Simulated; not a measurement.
# Angle-resolved view of ZrS2 on MoS2, part 4 of 5

Wanted: the spectral function of ZrS2 on MoS2 in each sheet's zone.

DFT, PBE, plane-wave PAW, default files, scalar-relativistic (the session's first sound run).

So far, ionisation potential, upper face (eV): step 2 (relaxing the atoms) 5.96; step 3 (effective bands) 5.96.

**4. Unfolding onto the lower sheet**

The supercell folds the bands of 4 small cells together. Projecting each state on the small cell's wave vectors undoes that and gives the initial-state part of what angle-resolved photoemission maps, without matrix elements.

Contents of input.yaml:

```yaml
crystal:
  lattice:
    - [6.3036713852, 0.0, 0.0]
    - [-3.1518356926, 5.4591395567, 0.0]
    - [0.0, 0.0, 23.1467899919]
  atoms:
    - { symbol: S, position: [0.3345492429, 0.3348791034, 0.6982658861] }
    - { symbol: S, position: [0.6651208966, -0.0003298605, 0.6982658861] }
    - { symbol: S, position: [1.0003298605, 0.6654507571, 0.6982658861] }
    - { symbol: Zr, position: [0.0, 0.0, 0.6360524143] }
    - { symbol: Zr, position: [0.3333333333, 0.6666666667, 0.634329672] }
    - { symbol: Zr, position: [0.6666666667, 0.3333333333, 0.6348044649] }
    - { symbol: S, position: [0.3317987434, 1.0003585116, 0.5720699469] }
    - { symbol: S, position: [0.6685597682, 0.6682012566, 0.5720699469] }
    - { symbol: S, position: [0.9996414884, 0.3314402318, 0.5720699469] }
    - { symbol: S, position: [0.0, 0.0, 0.436467236] }
    - { symbol: S, position: [-9.34181e-05, 0.5015044673, 0.4361259187] }
    - { symbol: S, position: [0.5015978854, 9.34181e-05, 0.4361259187] }
    - { symbol: S, position: [0.4984955327, 0.4984021146, 0.4361259187] }
    - { symbol: Mo, position: [0.3331703967, 0.1657955799, 0.36857611] }
    - { symbol: Mo, position: [0.3333333333, 0.6666666667, 0.3685496731] }
    - { symbol: Mo, position: [0.8342044201, 0.1673748167, 0.36857611] }
    - { symbol: Mo, position: [0.8326251833, 0.6668296033, 0.36857611] }
    - { symbol: S, position: [0.0, 0.0, 0.3008229712] }
    - { symbol: S, position: [-5.04547e-05, 0.5006367116, 0.3008096994] }
    - { symbol: S, position: [0.5006871663, 5.04547e-05, 0.3008096994] }
    - { symbol: S, position: [0.4993632884, 0.4993128337, 0.3008096994] }
kpoints:
  mp_grid: { grid: [6, 6, 1] }
scf:
  occupations: { method: fermi_dirac, width: 0.02 }
  n_extra_bands: 23
hamiltonian:
  xc: pbe
  pseudopotentials: { kind: paw }
output:
  forces: true
  write_potential: true
  volumetric_format: []
  eigenstates:
    kpoints:
      - [-0.33333333, -0.33333333, 0.0]
      - [-0.375, -0.375, 0.0]
      - [-0.41666667, -0.41666667, 0.0]
      - [-0.45833333, -0.45833333, 0.0]
      - [0.5, 0.5, 0.0]
      - [0.45833333, 0.45833333, 0.0]
      # [... 29 more points ...]
      - [-0.25, 0.5, 0.0]
      - [-0.29166667, -0.41666667, 0.0]
    e_range: [-6.0, 4.0]
    unfold:
      supercell_matrix: [[2, 0, 0], [0, 2, 0], [0, 0, 1]]
      layers: { axis: 3, edges: [0.008392, 0.504272, 0.990682] }
efield:
  axis: 3
  dipole_correction: true
```

Started as:

```console
$ dft run input.yaml --threads 4 --pin off --max-ram 14336MiB --backend cpu --events-out ev --progress --plain --runs-dir out
```

Numbers of over 12 decimals in the logs are rounded to 6 here.

Output:

```text
[...]
Crystal: 21 atoms, lattice volume = 796.542 Å³
Basis set: ecut = 420 eV, 15569 PW (Γ), exchange–correlation on 90×90×320 points (8 copies of the dense FFT grid, shifted against one another)
Bands: 111, of which v1, the nominal top of the filled ones, is band 88 counted from 1 (87 counted from 0)
Symmetry: 3 space group operations
[...]
k-points: 8 of 36 (time reversal used)
[...]
SCF iter   1: F=—  HF=-45028.976905 eV  |F-HF|=—  |Δ(HF+E_count)|=         —  Δρ=3.20e-3  dr2=2.77e-1  ethr=1.77e-3  p=-0.116 e·Å  D=-2.62e-2 V/Å  ΔV_dip=0.61 eV  dr2_dipole=7.95e-2  V_vac-E_F(+/−)=5.77/5.17 eV  ⟨swp⟩=8.5  Hψ=4136  notcnv=0  defer=7
[...]
SCF iter  10: F=-45028.955585 eV  HF=-45028.955585 eV  |F-HF|=8.57e-8  |Δ(HF+E_count)|=   8.65e-7  Δρ=2.64e-6  dr2=6.93e-8  ethr=5.68e-11  p=-0.019 e·Å  D=-4.35e-3 V/Å  ΔV_dip=0.10 eV  dr2_dipole=4.54e-9  V_vac-E_F(+/−)=5.65/5.55 eV  ⟨swp⟩=17.2  Hψ=8189  notcnv=0
SCF 1 converged in 10 iterations: F = -45028.955585 eV  dr2 = 6.93e-8
[...]
SCF converged after 10 iterations
Free energy (F): -45028.955585 eV
[...]
Internal energy: -45028.955585 eV  (E = F + TS)
E sigma→0 (E₀):  -45028.955585 eV
Entropy (-TS):   -0.000000 eV (-0.000 meV/atom)
Fermi energy:    2.168871 eV
Dipole field:    D = -0.004393 V/Å  (p = -0.019340 e·Å, saw-weighted, corrected)
Work function:   Φ+ = 5.6551 eV   Φ− = 5.5534 eV
[...]
--- Forces (eV/Å), atoms counted from 1 ---
  atom   1  S     -0.00010613    -0.00018312     0.08804699
  atom   2  S      0.00021165    -0.00000035     0.08804699
  atom   3  S     -0.00010552     0.00018347     0.08804699
  atom   4  Zr     0.00000000    -0.00000000     0.08200441
  atom   5  Zr    -0.00000000     0.00000000     0.08135798
  atom   6  Zr     0.00000000    -0.00000000     0.08178598
  atom   7  S     -0.00051368    -0.00002660     0.03960345
  atom   8  S      0.00023380     0.00045816     0.03960345
  atom   9  S      0.00027988    -0.00043156     0.03960345
  atom  10  S     -0.00000000    -0.00000000     0.01019857
  atom  11  S      0.00195438    -0.00279746     0.01140091
  atom  12  S     -0.00339986    -0.00029381     0.01140091
  atom  13  S      0.00144548     0.00309127     0.01140091
  atom  14  Mo    -0.00066526     0.00036709    -0.05680221
  atom  15  Mo    -0.00000000    -0.00000000    -0.05679858
  atom  16  Mo     0.00001472    -0.00075968    -0.05680221
  atom  17  Mo     0.00065054     0.00039259    -0.05680221
  atom  18  S     -0.00000000    -0.00000000    -0.11036506
  atom  19  S      0.00025020     0.00094629    -0.11157813
  atom  20  S      0.00069442    -0.00068983    -0.11157813
  atom  21  S     -0.00094461    -0.00025647    -0.11157813
  max |Σ_I F_I| component: 1.96e-4 eV/Å
--- Band table (eV; the first three rows and the last of 8) ---
  k-point 0: bands = [... 84 lower, 1.1699, 1.4060, 1.4060, 1.8651, 3.0966, 3.0966, 3.8630, 3.8724, ... 19 higher]
  k-point 1: bands = [... 84 lower, 1.1158, 1.3190, 1.3250, 1.8130, 3.2603, 3.3268, 3.5265, 3.7515, ... 19 higher]
  k-point 2: bands = [... 84 lower, 1.0785, 1.3230, 1.3266, 1.5593, 2.8846, 3.4619, 3.5418, 3.6003, ... 19 higher]
  k-point 7: bands = [... 84 lower, 1.0076, 1.0205, 1.0209, 1.8021, 2.6712, 2.6754, 2.6788, 3.5828, ... 19 higher]
```

The job ended after 5 min (4 threads of Arm Neoverse N1, shared host; peak memory 3.4 GiB; 20 min of CPU time).

A(k,E), total over k along the path and E. Zero: valence-band maximum.

Ten even steps from '_' (0.1 eV⁻¹) to '@' (8.0 eV⁻¹), each cell a mean:
```
::----::........::--..........::--::::--..__________--==--::
------====----::::--##@@@@@@%%++------::::::::------::..::--
______..--==++++**##**==----==**++--::::--------::::..______
__..::----::..::--::..::::::....::----==----::::::::::::____
::..__..____..______....____......::::::::..______..____..::
____..__________....______________________..........::..____
::..________......____________________________________..::::
____________________________________________________________
....________________..::::::....________________________....
__..::..________..::__________..::__________......::::::..__
____..::::::::--::::....____......::::....--==--::..________
::......::----::::::..::::::..::::::::--++--::::::..__......
......::------::....::==++==--::..::++++--::....::--::......
__..::--::..::::----::::--::::--==--::::::::::----====::..__
::......::::____--==++++====++==----::..::::::--::::--::::::
--::::::----========--==========--::--++==--........::==----
--==++==--::::--::::::..__..::::----::::::========----====--
==++++++==------==::....::......--==--::::..::--::::----====
====::..::====::..............::..::==--------::--------====
::..____..::..________......__________::::........::::::::::
::::..::::______________________________..::::::..______..::
__..==--::::..::::..____________..::::::________....::--..__
```
Columns: k along the path (Å⁻¹) from 0 to 3.14; rows upwards: E (eV) from -5.40 to 3.49.

A(k,E), top over k along the path and E. Zero: valence-band maximum.

Ten even steps from '0' (0.04 eV⁻¹) to '9' (2.95 eV⁻¹), each cell a mean:
```
122332234310001244431000002221
221123664355455544444433331122
110025333454543310012333221111
001231001124763221122233210000
001400000143123345555311241000
023010003411111210001343335410
641012342000000011000000000366
111110000000000000000000000000
000000000000000000000000000000
000000000000000000000013100000
011110001111001111101321321110
543223422111211112223100121234
443258663221012223453210144444
002541013223332222233234324200
013421111444544333335666554310
554358986531113554577632234565
455553332123123124542564641244
777643334433532345444458556667
653222323444334431123343442346
321001111122332100001111124543
002210000000000000000000000000
000000000000000000000000000000
```
Columns: k along the path (Å⁻¹) from 0 to 3.14; rows upwards: E (eV) from -5.40 to 3.49.

A(k,E), bottom over k along the path and E. Zero: valence-band maximum.

Ten even steps from '0' (0.02 eV⁻¹) to '9' (6.50 eV⁻¹), each cell a mean:
```
122100001210111220121000003431
223432101269998412200012222122
000123455653224654223322210000
012222223200000123333222122210
220001110000000000000000000022
000000000000000000000000000000
000000000000000000000000000000
000000000000000000000000000000
210000000012222100000000000012
012100002210000120000000122210
000222342110001112211233200000
000012221111111122235322200000
000121000024553102442110220000
012101222221211333101111232210
210012003454234433100000002122
110120022234443310231000001211
234311222210001221001222222432
233333333100000023100000000022
221113420000000002432211122232
100011000000000000022111110001
220120100000000000001222210022
024432222100000022220000123420
```
Columns: k along the path (Å⁻¹) from 0 to 3.14; rows upwards: E (eV) from -5.40 to 3.49.

Peaks of A(k,E) at the labelled points: for each region the eleven nearest the zero at most, each over 6 % of that point's highest, and the highest may be left out; weight and spread sum the levels within three half widths or 0.3 eV, so near peaks share levels. Peaks of the spectral function, the first 40 of 93 rows:

| point | weight on | E (eV) | A (1/eV) | weight near the peak | rms spread of levels (eV) |
| --- | --- | --- | --- | --- | --- |
| K | total | -3.32 | 2.927 | 1.501 | 0.085 |
| K | total | -3 | 4.65 | 1.885 | 0.135 |
| K | total | -2.82 | 3.951 | 1.742 | 0.093 |
| K | total | -2.32 | 3.966 | 0.943 | 0 |
| K | total | -1.36 | 4.037 | 1.141 | 0.039 |
| K | total | -1.04 | 1.324 | 0.601 | 0.171 |
| K | total | -0.06 | 4.03 | 0.996 | 0 |
| K | total | 0.8 | 4.186 | 1.035 | 0.003 |
| K | total | 1.72 | 4.06 | 1.028 | 0.028 |
| K | total | 2.94 | 4.13 | 1.761 | 0.13 |
| K | total | 3.1 | 3.341 | 1.518 | 0.087 |
| K | top | -4.18 | 3.93 | 1.303 | 0.11 |
| K | top | -3.92 | 1.77 | 1.362 | 0.162 |
| K | top | -3.5 | 3.796 | 1.341 | 0.102 |
| K | top | -3.32 | 2.195 | 1.266 | 0.089 |
| K | top | -2.82 | 2.909 | 0.743 | 0.036 |
| K | top | -2.32 | 0.284 | 0.034 | 0 |
| K | top | -1.36 | 3.745 | 1.078 | 0.039 |
| K | top | -1.04 | 1.181 | 0.535 | 0.171 |
| K | top | 0.8 | 4.074 | 1.027 | 0.003 |
| K | top | 2.74 | 0.966 | 0.289 | 0.099 |
| K | top | 3.1 | 1.974 | 0.523 | 0.045 |
| K | bottom | -4.74 | 4.103 | 0.99 | 0 |
| K | bottom | -4.22 | 3.727 | 1.035 | 0.045 |
| K | bottom | -3.68 | 3.003 | 0.979 | 0.112 |
| K | bottom | -3.48 | 1.428 | 0.903 | 0.1 |
| K | bottom | -3 | 3.846 | 0.999 | 0.051 |
| K | bottom | -2.32 | 3.682 | 0.909 | 0 |
| K | bottom | -1.34 | 0.306 | 0.074 | 0.11 |
| K | bottom | -0.06 | 3.952 | 0.994 | 0 |
| K | bottom | 1.72 | 3.986 | 1.001 | 0.01 |
| K | bottom | 2.94 | 3.487 | 1.001 | 0.072 |
| Γ | total | -2.64 | 8.614 | 2.27 | 0.034 |
| Γ | total | -2.12 | 4.915 | 1.811 | 0.131 |
| Γ | total | -1.84 | 1.808 | 1.275 | 0.102 |
| Γ | total | -1.52 | 8.295 | 1.998 | 0 |
| Γ | total | -1.16 | 3.107 | 0.691 | 0.04 |
| Γ | total | 0 | 3.829 | 0.941 | 0 |
| Γ | total | 1.22 | 0.706 | 0.146 | 0 |
| Γ | total | 2 | 3.619 | 1.24 | 0.085 |

The planar mean, electrostatic potential oscillates, so the rows of the table below give means over windows of 1 Å about each position, cut where the curve ends. Its maxima inside the range that stand out by 2 % of the span (Å: eV): 7.7: -6.30, 9.4: -6.34, 11.7: 5.22. Its minima: 7.1: -8.03, 8.5: -18.8, 10.0: -8.04, 14.8: -13.8.

From the valence-band maximum. The planar mean, electrostatic potential by z; means over each step:

z (Å), planar mean, electrostatic potential (eV) and a bar from the least value:
```
        0        5.9 ##############################
        1        5.9 ##############################
        2        5.9 ##############################
        3        5.9 ##############################
        4        5.8 ##############################
        5        5.7 ##############################
        6        2.2 ########################
        7       -7.1 #########
        8      -11.7 #
        9      -12.5 
       10       -7.3 #########
       11        1.6 #######################
       12        4.4 ############################
       13       -3.2 ###############
       14       -8.0 #######
       15      -10.9 ###
       16       -5.3 ############
       17        2.2 ########################
       18        5.8 ##############################
       19        6.0 ##############################
       20        6.0 ##############################
       21        6.0 ##############################
       22        6.0 ##############################
       23        5.9 ##############################
```

Regions along c: top from 11.7 to 22.9 Å, bottom from 0.2 to 11.7 Å.

States with weight above 0.08 nearest the zero at Γ of the zone, within the window kept, -5.7 to 3.5 eV (levels that the program groups as degenerate share a row):

| E (eV) | weight, total | weight, top | weight, bottom |
| --- | --- | --- | --- |
| -2.12 | 0.84 | 0.18 | 0.66 |
| -2.07 | 0.23 | 0.22 | 0.01 |
| -1.85 | 0.10 | 0.10 | 0.00 |
| -1.83 | 0.11 | 0.11 | 0.00 |
| -1.51 | 2.00 | 0.00 | 2.00 |
| -1.15 | 0.65 | 0.30 | 0.35 |
| 0.00 | 0.94 | 0.06 | 0.88 |
| 1.23 | 0.15 | 0.15 | 0.00 |
| 2.00 | 0.39 | 0.38 | 0.00 |
| 2.01 | 0.38 | 0.38 | 0.00 |

States with weight above 0.08 nearest the zero at M of the zone, within the window kept, -5.7 to 3.5 eV (levels that the program groups as degenerate share a row):

| E (eV) | weight, total | weight, top | weight, bottom |
| --- | --- | --- | --- |
| -1.85 | 0.30 | 0.10 | 0.20 |
| -1.83 | 0.63 | 0.13 | 0.50 |
| -1.15 | 0.12 | 0.10 | 0.02 |
| -0.97 | 0.67 | 0.00 | 0.67 |
| -0.97 | 0.32 | 0.01 | 0.32 |
| -0.71 | 0.33 | 0.00 | 0.33 |
| -0.69 | 0.66 | 0.03 | 0.63 |
| -0.46 | 0.64 | 0.62 | 0.02 |
| 1.23 | 0.62 | 0.62 | 0.00 |
| 2.00 | 0.20 | 0.20 | 0.00 |

The largest force component on a free atom is 0.112 eV/Å. The relaxation held a dispersion term that this run leaves out, so the two needn't agree; the term doesn't enter the levels.

[end of part 4 of 5]

[Logs are printed without paths, hosts, clocks, repeated set-up lines and the standing remarks that a program may print on its own settings, such as how far it seeks lower states.]

[Hosts, paths, dates, database ids (printed as entryN), source tags and the programs' standing remarks are cut or masked in the printed files.]

[Maps of the electrostatic potential energy from the program leave out the sawtooth potential of an applied field or a dipole correction, so their vacuum need not be flat; work functions include it.]
